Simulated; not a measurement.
**Resistivity from frozen vibrations: Ag(111) with 4 thermally displaced layers, 2x2**

Wanted: the phonon-limited resistivity of Ag at 800 K by the Landauer route.

Program: an electronic-structure code. Level of theory: plane-wave DFT, PBE, PAW files; ballistic transport by layer matching (Landauer), zero bias; PAW set soft_1. Results are calculated unless marked as measured.

## 1. The starting structure

The cell holds 40 atoms: 40 Ag. Cell: a = 5.779 Å, b = 5.779 Å, c = 23.651 Å, α = 93.5°, β = 86.5°, γ = 120.0°. It derives from Ag. Regions: lead, 24 atoms (24 Ag); scattering region, 16 atoms (16 Ag). The structure is stacked along c, and the current runs across the ab planes.

## 2. With 4 displaced layers

Each atom of 4 layers is moved at random, by amounts drawn from a normal law 0.1462 Å wide in each direction from the Debye model (225 K) at 800 K. The layers about the cell's end stay perfect and serve as the lead. Disorder leaves little or no symmetry, which makes such runs dear. Energies from -0.05 to 0.05 eV in steps of 0.05 eV are too few for the program's thermal sum, so it prints no conductance; for a metal the transmission near the Fermi level serves, at a fraction of the cost.

input.yaml

```yaml
crystal:
  lattice:
    - [5.7787594586, 0.0, 0.0]
    - [-2.8893797293, 5.0045524935, 0.0]
    - [1.4446898646, -0.8340920822, 23.5916866996]
  atoms:
    - { symbol: Ag, position: [0.9916666667, 0.0083333333, 0.05] }
    - { symbol: Ag, position: [0.9916666667, 0.5083333333, 0.05] }
    - { symbol: Ag, position: [0.4916666667, 0.0083333333, 0.05] }
    - { symbol: Ag, position: [0.4916666667, 0.5083333333, 0.05] }
    - { symbol: Ag, position: [0.1416666667, 0.3583333333, 0.15] }
    - { symbol: Ag, position: [0.1416666667, 0.8583333333, 0.15] }
    - { symbol: Ag, position: [0.6416666667, 0.3583333333, 0.15] }
    - { symbol: Ag, position: [0.6416666667, 0.8583333333, 0.15] }
    - { symbol: Ag, position: [0.2916666667, 0.2083333333, 0.25] }
    - { symbol: Ag, position: [0.2916666667, 0.7083333333, 0.25] }
    - { symbol: Ag, position: [0.7916666667, 0.2083333333, 0.25] }
    - { symbol: Ag, position: [0.7916666667, 0.7083333333, 0.25] }
    - { symbol: Ag, position: [0.9560058747, 0.0896545048, 0.3545947894] }
    - { symbol: Ag, position: [0.984864054, 0.6043690465, 0.342530512] }
    - { symbol: Ag, position: [0.4066326514, 0.0196486119, 0.3493323789] }
    - { symbol: Ag, position: [0.4660973578, 0.558204356, 0.3530724111] }
    - { symbol: Ag, position: [0.0464188725, 0.4116921788, 0.4443806926] }
    - { symbol: Ag, position: [0.1485453927, 0.9352164408, 0.4558820511] }
    - { symbol: Ag, position: [0.5984740129, 0.4269129596, 0.4540762055] }
    - { symbol: Ag, position: [0.5758101431, 0.893687752, 0.4492888821] }
    - { symbol: Ag, position: [0.2179650288, 0.2406814571, 0.5482442415] }
    - { symbol: Ag, position: [0.2360811679, 0.7790677649, 0.540110848] }
    - { symbol: Ag, position: [0.7539264081, 0.2394982525, 0.5466174241] }
    - { symbol: Ag, position: [0.7056468498, 0.7538646153, 0.5484655202] }
    - { symbol: Ag, position: [0.888617497, 0.0928398646, 0.6505809016] }
    - { symbol: Ag, position: [0.9442603385, 0.6196868291, 0.646445488] }
    - { symbol: Ag, position: [0.4132808997, 0.1051846186, 0.6536795722] }
    - { symbol: Ag, position: [0.4034480912, 0.5949179245, 0.6380401792] }
    - { symbol: Ag, position: [0.0416666667, 0.4583333333, 0.75] }
    - { symbol: Ag, position: [0.0416666667, 0.9583333333, 0.75] }
    - { symbol: Ag, position: [0.5416666667, 0.4583333333, 0.75] }
    - { symbol: Ag, position: [0.5416666667, 0.9583333333, 0.75] }
    - { symbol: Ag, position: [0.1916666667, 0.3083333333, 0.85] }
    - { symbol: Ag, position: [0.1916666667, 0.8083333333, 0.85] }
    - { symbol: Ag, position: [0.6916666667, 0.3083333333, 0.85] }
    - { symbol: Ag, position: [0.6916666667, 0.8083333333, 0.85] }
    - { symbol: Ag, position: [0.8416666667, 0.1583333333, 0.95] }
    - { symbol: Ag, position: [0.8416666667, 0.6583333333, 0.95] }
    - { symbol: Ag, position: [0.3416666667, 0.1583333333, 0.95] }
    - { symbol: Ag, position: [0.3416666667, 0.6583333333, 0.95] }
kpoints:
  mp_grid: { grid: [4, 4, 1] }
hamiltonian:
  xc: pbe
  pseudopotentials: { kind: paw, paw: { folder: soft_1 } }
scf:
  occupations: { method: fermi_dirac, width: 0.1 }
output:
  transmission: { leads: [[0, 4]], kmesh: [8, 8], e_range: [-0.05, 0.05], de: 0.05 }
  write_potential: true
  write_density: true
  volumetric_format: npy
  elf: true
```

The run is started by

```
$ dft run input.yaml --threads 4 --pin off --max-ram 15360MiB --backend cpu --events-out ev --progress --plain --runs-dir out
```

Numbers of over 12 decimals in the logs are rounded to 6 here.

Output:

```text
Engine: dft, x86_64-unknown-linux-gnu
Pseudopotentials: kind: paw
Pseudopotential: Ag, paw, valence charge 19, recommended cutoff 420 eV (normal), soft_1/Ag.paw
Functional definition: PBE
  parameter kappa = 0.804
  parameter beta = 0.066725
  exchange = pbe_x(kappa = kappa, mu = beta*pi^2/3)
  correlation = pbe_c(beta = beta)
Crystal: 40 atoms, lattice volume = 682.274 Å³
Basis set: ecut = 420 eV, 13363 PW (Γ)
Bands: 456, of which v1, the nominal top of the filled ones, is band 380 counted from 1 (379 counted from 0)
Symmetry: 1 space group operations
Space group: P1 (ITA 1), of the structure as read, at distance tolerance 8.8e-5 Å
k-points: 10 of 16 (time reversal used)
Non-local potential: Ag, projectors of the file, l = 0: 3, l = 1: 2, l = 2: 2, l = 3: 1
PAW form: soft (Blöchl's): semilocal exchange-correlation on the pseudo side does not see the compensation charge
PAW one-centre angular grid: Ag, 590 points (default); XC on 64 Gauss nodes
Initial density: superposition of atomic densities (chi_scale 0.1, normalization cell)
Initial wavefunctions: pseudopotential atomic-orbital guess
Functional: x = pbe(κ = 0.804, μ = 0.219515), c = pbe(β = 0.066725)
SCF iter   1: F=—  HF=-303630.920566 eV  |F-HF|=—  |Δ(HF+E_count)|=         —  Δρ=7.03e-2  dr2=3.61e1  ethr=3.10e-3  ⟨swp⟩=4.0  Hψ=13561  notcnv=0  defer=100
preconditioner: auto → Kerker (q_TF=auto, 2.778 Å⁻¹)  [metal: Δε(μ)=0.025 eV  Ē_g=10.272 eV  σ=0.100 eV  W_gap=0.06  n_scr=260 (ndim 8)  ℏωp=29.8 eV  f_vac=0.000  D(μ)=14.42/eV (n_scr^D=80)]
SCF iter   2: F=—  HF=-303622.428499 eV  |F-HF|=—  |Δ(HF+E_count)|=    8.49e0  Δρ=2.47e-2  dr2=4.50e0  ethr=3.10e-3  ⟨swp⟩=2.5  Hψ=7865  notcnv=0  defer=540
SCF iter   3: F=—  HF=-303621.297531 eV  |F-HF|=—  |Δ(HF+E_count)|=    1.13e0  Δρ=9.64e-3  dr2=5.25e-1  ethr=5.92e-4  ⟨swp⟩=2.1  Hψ=6392  notcnv=0  defer=540
SCF iter   4: F=—  HF=-303621.284187 eV  |F-HF|=—  |Δ(HF+E_count)|=   1.33e-2  Δρ=2.21e-3  dr2=2.18e-2  ethr=6.91e-5  ⟨swp⟩=2.2  Hψ=7330  notcnv=0  defer=538
SCF iter   5: F=—  HF=-303621.291273 eV  |F-HF|=—  |Δ(HF+E_count)|=   7.09e-3  Δρ=4.06e-4  dr2=1.31e-3  ethr=2.87e-6  ⟨swp⟩=2.0  Hψ=6218  notcnv=0  defer=538
SCF iter   6: F=—  HF=-303621.291675 eV  |F-HF|=—  |Δ(HF+E_count)|=   4.01e-4  Δρ=2.45e-4  dr2=9.19e-4  ethr=1.72e-7  ⟨swp⟩=2.0  Hψ=7826  notcnv=0  defer=538
SCF iter   7: F=—  HF=-303621.291607 eV  |F-HF|=—  |Δ(HF+E_count)|=   6.73e-5  Δρ=5.28e-5  dr2=5.36e-5  ethr=1.21e-7  ⟨swp⟩=2.0  Hψ=7284  notcnv=0  defer=538
SCF iter   8: F=—  HF=-303621.291754 eV  |F-HF|=—  |Δ(HF+E_count)|=   1.46e-4  Δρ=2.13e-5  dr2=8.50e-6  ethr=7.05e-9  ⟨swp⟩=1.0  Hψ=4022  notcnv=0  defer=538
SCF iter   9: F=—  HF=-303621.291753 eV  |F-HF|=—  |Δ(HF+E_count)|=   2.77e-7  Δρ=5.45e-6  dr2=1.12e-6  ethr=1.12e-9  ⟨swp⟩=2.1  Hψ=6604  notcnv=0  defer=538
SCF iter  10: F=—  HF=-303621.291753 eV  |F-HF|=—  |Δ(HF+E_count)|=   1.20e-8  Δρ=2.98e-6  dr2=1.53e-7  ethr=1.48e-10  ⟨swp⟩=1.0  Hψ=4022  notcnv=0  defer=538
SCF iter  11: F=-303621.291753 eV  HF=-303621.291753 eV  |F-HF|=4.89e-8  |Δ(HF+E_count)|=   5.53e-9  Δρ=1.43e-6  dr2=5.13e-8  ethr=1.32e-11  ⟨swp⟩=7.7  Hψ=16238  notcnv=0
SCF 1 converged in 11 iterations: F = -303621.291753 eV  dr2 = 5.13e-8
  greatest PAW one-centre occupation: 1.001 electrons in one spin orbital (limit 2), on the Ag atom at site 19 (counted from 0), in its partial waves of l = 0
transmission: 108 of 1020 steps passed
transmission: 207 of 1020 steps passed
[...]
transmission: 1020 of 1020 steps passed
SCF converged after 11 iterations
Free energy (F): -303621.291753 eV
Harris-Foulkes:  -303621.291753 eV  (|F-HF|=4.89e-8)
Internal energy: -303620.855831 eV  (E = F + TS)
E sigma→0 (E₀):  -303621.073792 eV
Entropy (-TS):   -0.435922 eV (-10.898 meV/atom)
Fermi energy:    17.236603 eV
--- Per-component energies (eV) ---
  E_band       = -9467.130715
  E_kinetic    = 18725.764826
  E_local      = -84142.713143  (includes V_loc(G=0)·N_el)
  E_nonlocal   = 1268.774414
  E_hartree    = 41375.792029
  E_xc         = -6372.108457
  E_vxc        = -8066.662605  (∫ρ·V_xc dr)
  E_paw        = -158215.301079  (= ΣΔE_a)
  E_vpaw       = -20003.878521  (= ΣTr[D̂ρ^β])
  E_aug_tail   = 0.014973  (compensation charges beyond the density's cutoff)
  E_ewald      = -116261.079396
  E_smearing   = -0.435922  (= −TS)
  E_closure    = -0.000000  (closes the sum)
  Σ components = -303621.291753   (vs F -303621.291753, Δ=0.00e0)
--- Band table (eV; the first three rows and the last of 10) ---
  k-point 0: bands = [... 376 lower, 17.4022, 17.6521, 17.7090, 17.7467, 17.7908, 17.9852, 18.0708, 18.1811, ... 72 higher]
  k-point 1: bands = [... 376 lower, 16.8369, 16.8672, 16.9874, 17.0916, 17.1671, 17.3015, 17.5470, 17.7273, ... 72 higher]
  k-point 2: bands = [... 376 lower, 16.7775, 16.8518, 16.9953, 17.0134, 17.3178, 17.3502, 17.6025, 17.6497, ... 72 higher]
  k-point 9: bands = [... 376 lower, 16.8045, 16.8534, 16.9090, 16.9475, 17.5383, 17.5734, 17.5889, 17.6334, ... 72 higher]
--- Transmission ---
  basis      : 253 plane waves across, 30 finite elements along
  points     : 34, standing for a mesh of 8 x 8
  energies   : 3 from -0.050000 to 0.050000 eV about the Fermi level, 0.050000 eV apart; the leads are filled to 0.000000 eV, and channels, transmission and decay are at 0.000000 eV
  crystal 0  : Ag4, at the sites [0, 4], period 2.3592 Å, over 14.16 Å; its Hamiltonian steps by up to 6.3 meV
    offset         : up to 0.0000 Å between an atom of the period and one for which it stands
    channels       : 3.234375e0 a spin
    conductance    : none, the energies end too early or step too widely for 300 K: set another output.transmission.e_range or a lower de, or, where they end at an eighth of basis.ecutwfc, a higher one
  junction   : crystal 0 to crystal 0, 0.70 to 21.93 Å
    transmission   : 3.114037e0 a spin
    conductance    : none, the energies end too early or step too widely for 300 K: set another output.transmission.e_range or a lower de, or, where they end at an eighth of basis.ecutwfc, a higher one
```

Run time: 4.3 min. Hardware: 4 threads of Intel Xeon Platinum 8488C (Sapphire Rapids), shared host; peak memory 6.1 GiB; 15 min of CPU time.

This step gave:

```
free energy                                    : -303621.2918 eV
energy at zero smearing                        : -303621.0738 eV
Fermi energy                                   : 17.24 eV
cell area                                      : 28.92 Å²
transmission per spin nearest the Fermi level  : 3.114
open channels per spin nearest the Fermi level : 3.234
step of the lead's potential                   : 6.3 meV
```

Per spin. Table of transmission, zone mean by energy, zero at the Fermi level:

```csv
energy (eV),"transmission, zone mean"
-0.0500,3.10
0.0000,3.11
0.0500,3.12
```

Per spin. The open channels, zone mean, lead stays at 3.23 for energy from -0.05 to 0.05 eV.

Transmission over k1 and k2. At 0.0000 eV from the Fermi level.

Ten even steps from '_' (2.64) to '@' (3.81):
```
::%%::::@@::::::
::::%%::%%::::::
::::::..__::::::
%%%%##..::..##%%
::::::::__..::::
::::::::%%::%%::
::::::::@@::::%%
%%::::::@@::::::
```
Columns: k1 (b1) from -0.5 to 0.375; rows upwards: k2 (b2) from -0.5 to 0.375.

Open channels over k1 and k2. At 0.0000 eV from the Fermi level.

Ten even steps from '0' (3.00) to '9' (4.00):
```
09009000
00909000
00000000
99900099
00000000
00009090
00009009
90009000
```
Columns: k1 (b1) from -0.5 to 0.375; rows upwards: k2 (b2) from -0.5 to 0.375.

Valence density in the ca plane at fractional y = 0.620, with atoms of Ag within 0.2 Å of it. It is the smooth field of the valence electrons, not physical close to the nuclei.

Ten steps, logarithmic in the rise over the least value, from '0' (0 e/Å³) to '9' (20 e/Å³), each cell a mean:
```
10000111126898410000000000001379984100110000
00012332113665300000000000000268974100000000
00024675211222100011100011100135542000000000
00025786310010000122211123310011210001211000
00014675310121100122211245531000000012332101
00002343111455310112211246531111100013443111
10000111013688621011100134421245420002332101
10000000013788631000000012112478741001111000
00001221002577520000000000002589962000000000
00013554101234210000000000001478852000000000
00025776310011000011000122100245531000110000
00025786311110000111101233210012110002321000
00013554212342100122111344310011110012442101
10001222125776310111101233210135531012442111
10000000136998510011000111101368863101221001
```
Columns run along c (16.0 Å, from fractional 0.16 to 0.84 of the cell), rows up along a (5.8 Å). Atoms in or near the plane, at fractional coordinates: Ag at (0.34, 0.98), Ag at (0.65, 0.94), Ag at (0.64, 0.40).

Electrostatic potential energy in the ca plane at fractional y = 0.620, with atoms of Ag within 0.2 Å of it. With pseudopotentials it is smooth inside the atoms' cores, unlike the true potential.

Ten even steps from '0' (-11 eV) to '9' (20 eV), each cell a mean:
```
99999889960240289999999999999405702899999999
99986336884001599999999999999601203899999999
99972001688657899988899988899851137999999999
99961000489999999976789854589997789998778999
99972001589877899875688620158999999986336898
99997435897311489987788610048887899985225898
99999888985000069998899842368621369997446898
99999999984021049999999987787202027999888999
99998668997100169999999999997116206999999999
99984113799644689999999999998302017999999999
99961000599988999999999877899731258999889999
99961000489889999878898633689987789997557999
99984102686446899877898521489988889985225898
99998767861000589877899743689852258986225898
89999999850461289998999988899501105898667998
```
Columns run along c (16.0 Å, from fractional 0.16 to 0.84 of the cell; values clipped at the 3rd and 97th percentile), rows up along a (5.8 Å). Atoms in or near the plane, at fractional coordinates: Ag at (0.34, 0.98), Ag at (0.65, 0.94), Ag at (0.64, 0.40).

ELF in the ca plane at fractional y = 0.620, with atoms of Ag within 0.2 Å of it. It is the smooth field of the valence electrons, not physical close to the nuclei.

Ten even steps from '0' (0.15) to '9' (0.80), each cell a mean:
```
00000000014785300000000000000258953000000000
00001221002443100000000000000146752000000000
00013443100111000000000000000023431000000000
00014564200000000011100012100000000000100000
00003453100010000011100134310000000001221000
00001221000233200001000134420000000002331000
00000000001466410000000023210123310001221000
00000000002576420000000001000356530000000000
00000110001355310000000000001369741000000000
00002332000122100000000000000256631000000000
00013554100000000000000011000123310000000000
00013554200000000000000122100000000001110000
00002342101221000011000133200000000001331000
00000110013554100000000122100023320001331000
00000000014896300000000000000146642000110000
```
Columns run along c (16.0 Å, from fractional 0.16 to 0.84 of the cell), rows up along a (5.8 Å). Atoms in or near the plane, at fractional coordinates: Ag at (0.34, 0.98), Ag at (0.65, 0.94), Ag at (0.64, 0.40).

Over the solved energies the transmission per spin lies between 3.10 and 3.12, out of 3.23 channels of the lead on average (up to 3.23).

(Continued in part 2 of 2.)

[Logs are printed without paths, hosts, clocks, repeated set-up lines and the standing remarks that a program may print on its own settings, such as how far it seeks lower states.]

[Hosts, paths, dates, database ids (printed as entryN), source tags and the programs' standing remarks are cut or masked in the printed files.]
